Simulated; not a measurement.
Computed results, one entry a study.

```json
{"subject": "Simulated STM of Ni(111)-c(4x2)-Se, fcc site", "lattice_ang": [[4.978, 0.0, 0.0], [0.0, 4.3111, 0.0], [0.0, 0.0, 25.1282]], "atoms": [["Ni", 0.0, 0.0, 0.3383], ["Ni", 0.25, 0.5, 0.3383], ["Ni", 0.5, 0.0, 0.3383], ["Ni", 0.75, 0.5, 0.3383], ["Ni", 0.0, 0.6667, 0.4191], ["Ni", 0.25, 0.1667, 0.4191], ["Ni", 0.5, 0.6667, 0.4191], ["Ni", 0.75, 0.1667, 0.4191], ["Ni", 0.0002, 0.3341, 0.4986], ["Ni", 0.25, 0.8334, 0.4986], ["Ni", 0.4998, 0.3341, 0.4986], ["Ni", 0.75, 0.8333, 0.4983], ["Ni", 0.9925, 0.9963, 0.5783], ["Ni", 0.25, 0.5077, 0.5796], ["Ni", 0.5075, 0.9963, 0.5783], ["Ni", 0.75, 0.5029, 0.5778], ["Se", 0.25, 0.1566, 0.6475]], "method": "plane-wave DFT, PBE-D3(BJ), built-in PAW; Tersoff-Hamann images (and 3 further levels or steps)", "program": "unnamed code", "settings_of_one_run": "cutoff 420 eV, 12×14×1 k-mesh, Fermi-Dirac occupations, smearing width 0.05 eV, collinear spin, surface Ni(111)-c(4x2)-Se, fcc site, biases (-0.2, -0.7, -1.5, 0.2, 0.7, 1.5) V, heights (3, 5) Å, PAW set soft 2, starting moments on Ni, summing to 11.2 μB", "cost": "6 runs, 72 min in all on 8 threads of Arm Neoverse V1, shared host (the runs of this entry)", "notes": "The run is spin-polarised, with a total moment of 10.44 μB a cell (absolute 11.94). The program’s warnings: moment headroom below auto and xc potential rough in thin density. The in-plane cell was held at the value typed in, not relaxed. Spin-orbit coupling is left out.", "results": {"work_function": "4.94 eV", "filled_states_sample_bias_minus_0p2_v_setpoint_the_mean_density_at_3_a": "corrugation 1.1 Å, highest over Se", "filled_states_sample_bias_minus_0p2_v_setpoint_the_mean_density_at_5_a": "corrugation 0.47 Å, highest over Se", "filled_states_sample_bias_minus_0p7_v_setpoint_the_mean_density_at_3_a": "corrugation 1.1 Å, highest over Se", "filled_states_sample_bias_minus_0p7_v_setpoint_the_mean_density_at_5_a": "corrugation 0.44 Å, highest over Se", "filled_states_sample_bias_minus_1p5_v_setpoint_the_mean_density_at_3_a": "corrugation 1.1 Å, highest over Se", "filled_states_sample_bias_minus_1p5_v_setpoint_the_mean_density_at_5_a": "corrugation 0.48 Å, highest over Se", "empty_states_sample_bias_plus_0p2_v_setpoint_the_mean_density_at_3_a": "corrugation 1.1 Å, highest over Se", "empty_states_sample_bias_plus_0p2_v_setpoint_the_mean_density_at_5_a": "corrugation 0.45 Å, highest over Se", "empty_states_sample_bias_plus_0p7_v_setpoint_the_mean_density_at_3_a": "corrugation 1.2 Å, highest over Se", "empty_states_sample_bias_plus_0p7_v_setpoint_the_mean_density_at_5_a": "corrugation 0.44 Å, highest over Se", "empty_states_sample_bias_plus_1p5_v_setpoint_the_mean_density_at_3_a": "corrugation 1.2 Å, highest over Se", "empty_states_sample_bias_plus_1p5_v_setpoint_the_mean_density_at_5_a": "corrugation 0.48 Å, highest over Se"}}
```

[Logs are printed without paths, hosts, clocks, repeated set-up lines and the standing remarks that a program may print on its own settings, such as how far it seeks lower states.]

[Hosts, paths, dates, database ids (printed as entryN), source tags and the programs' standing remarks are cut or masked in the printed files.]
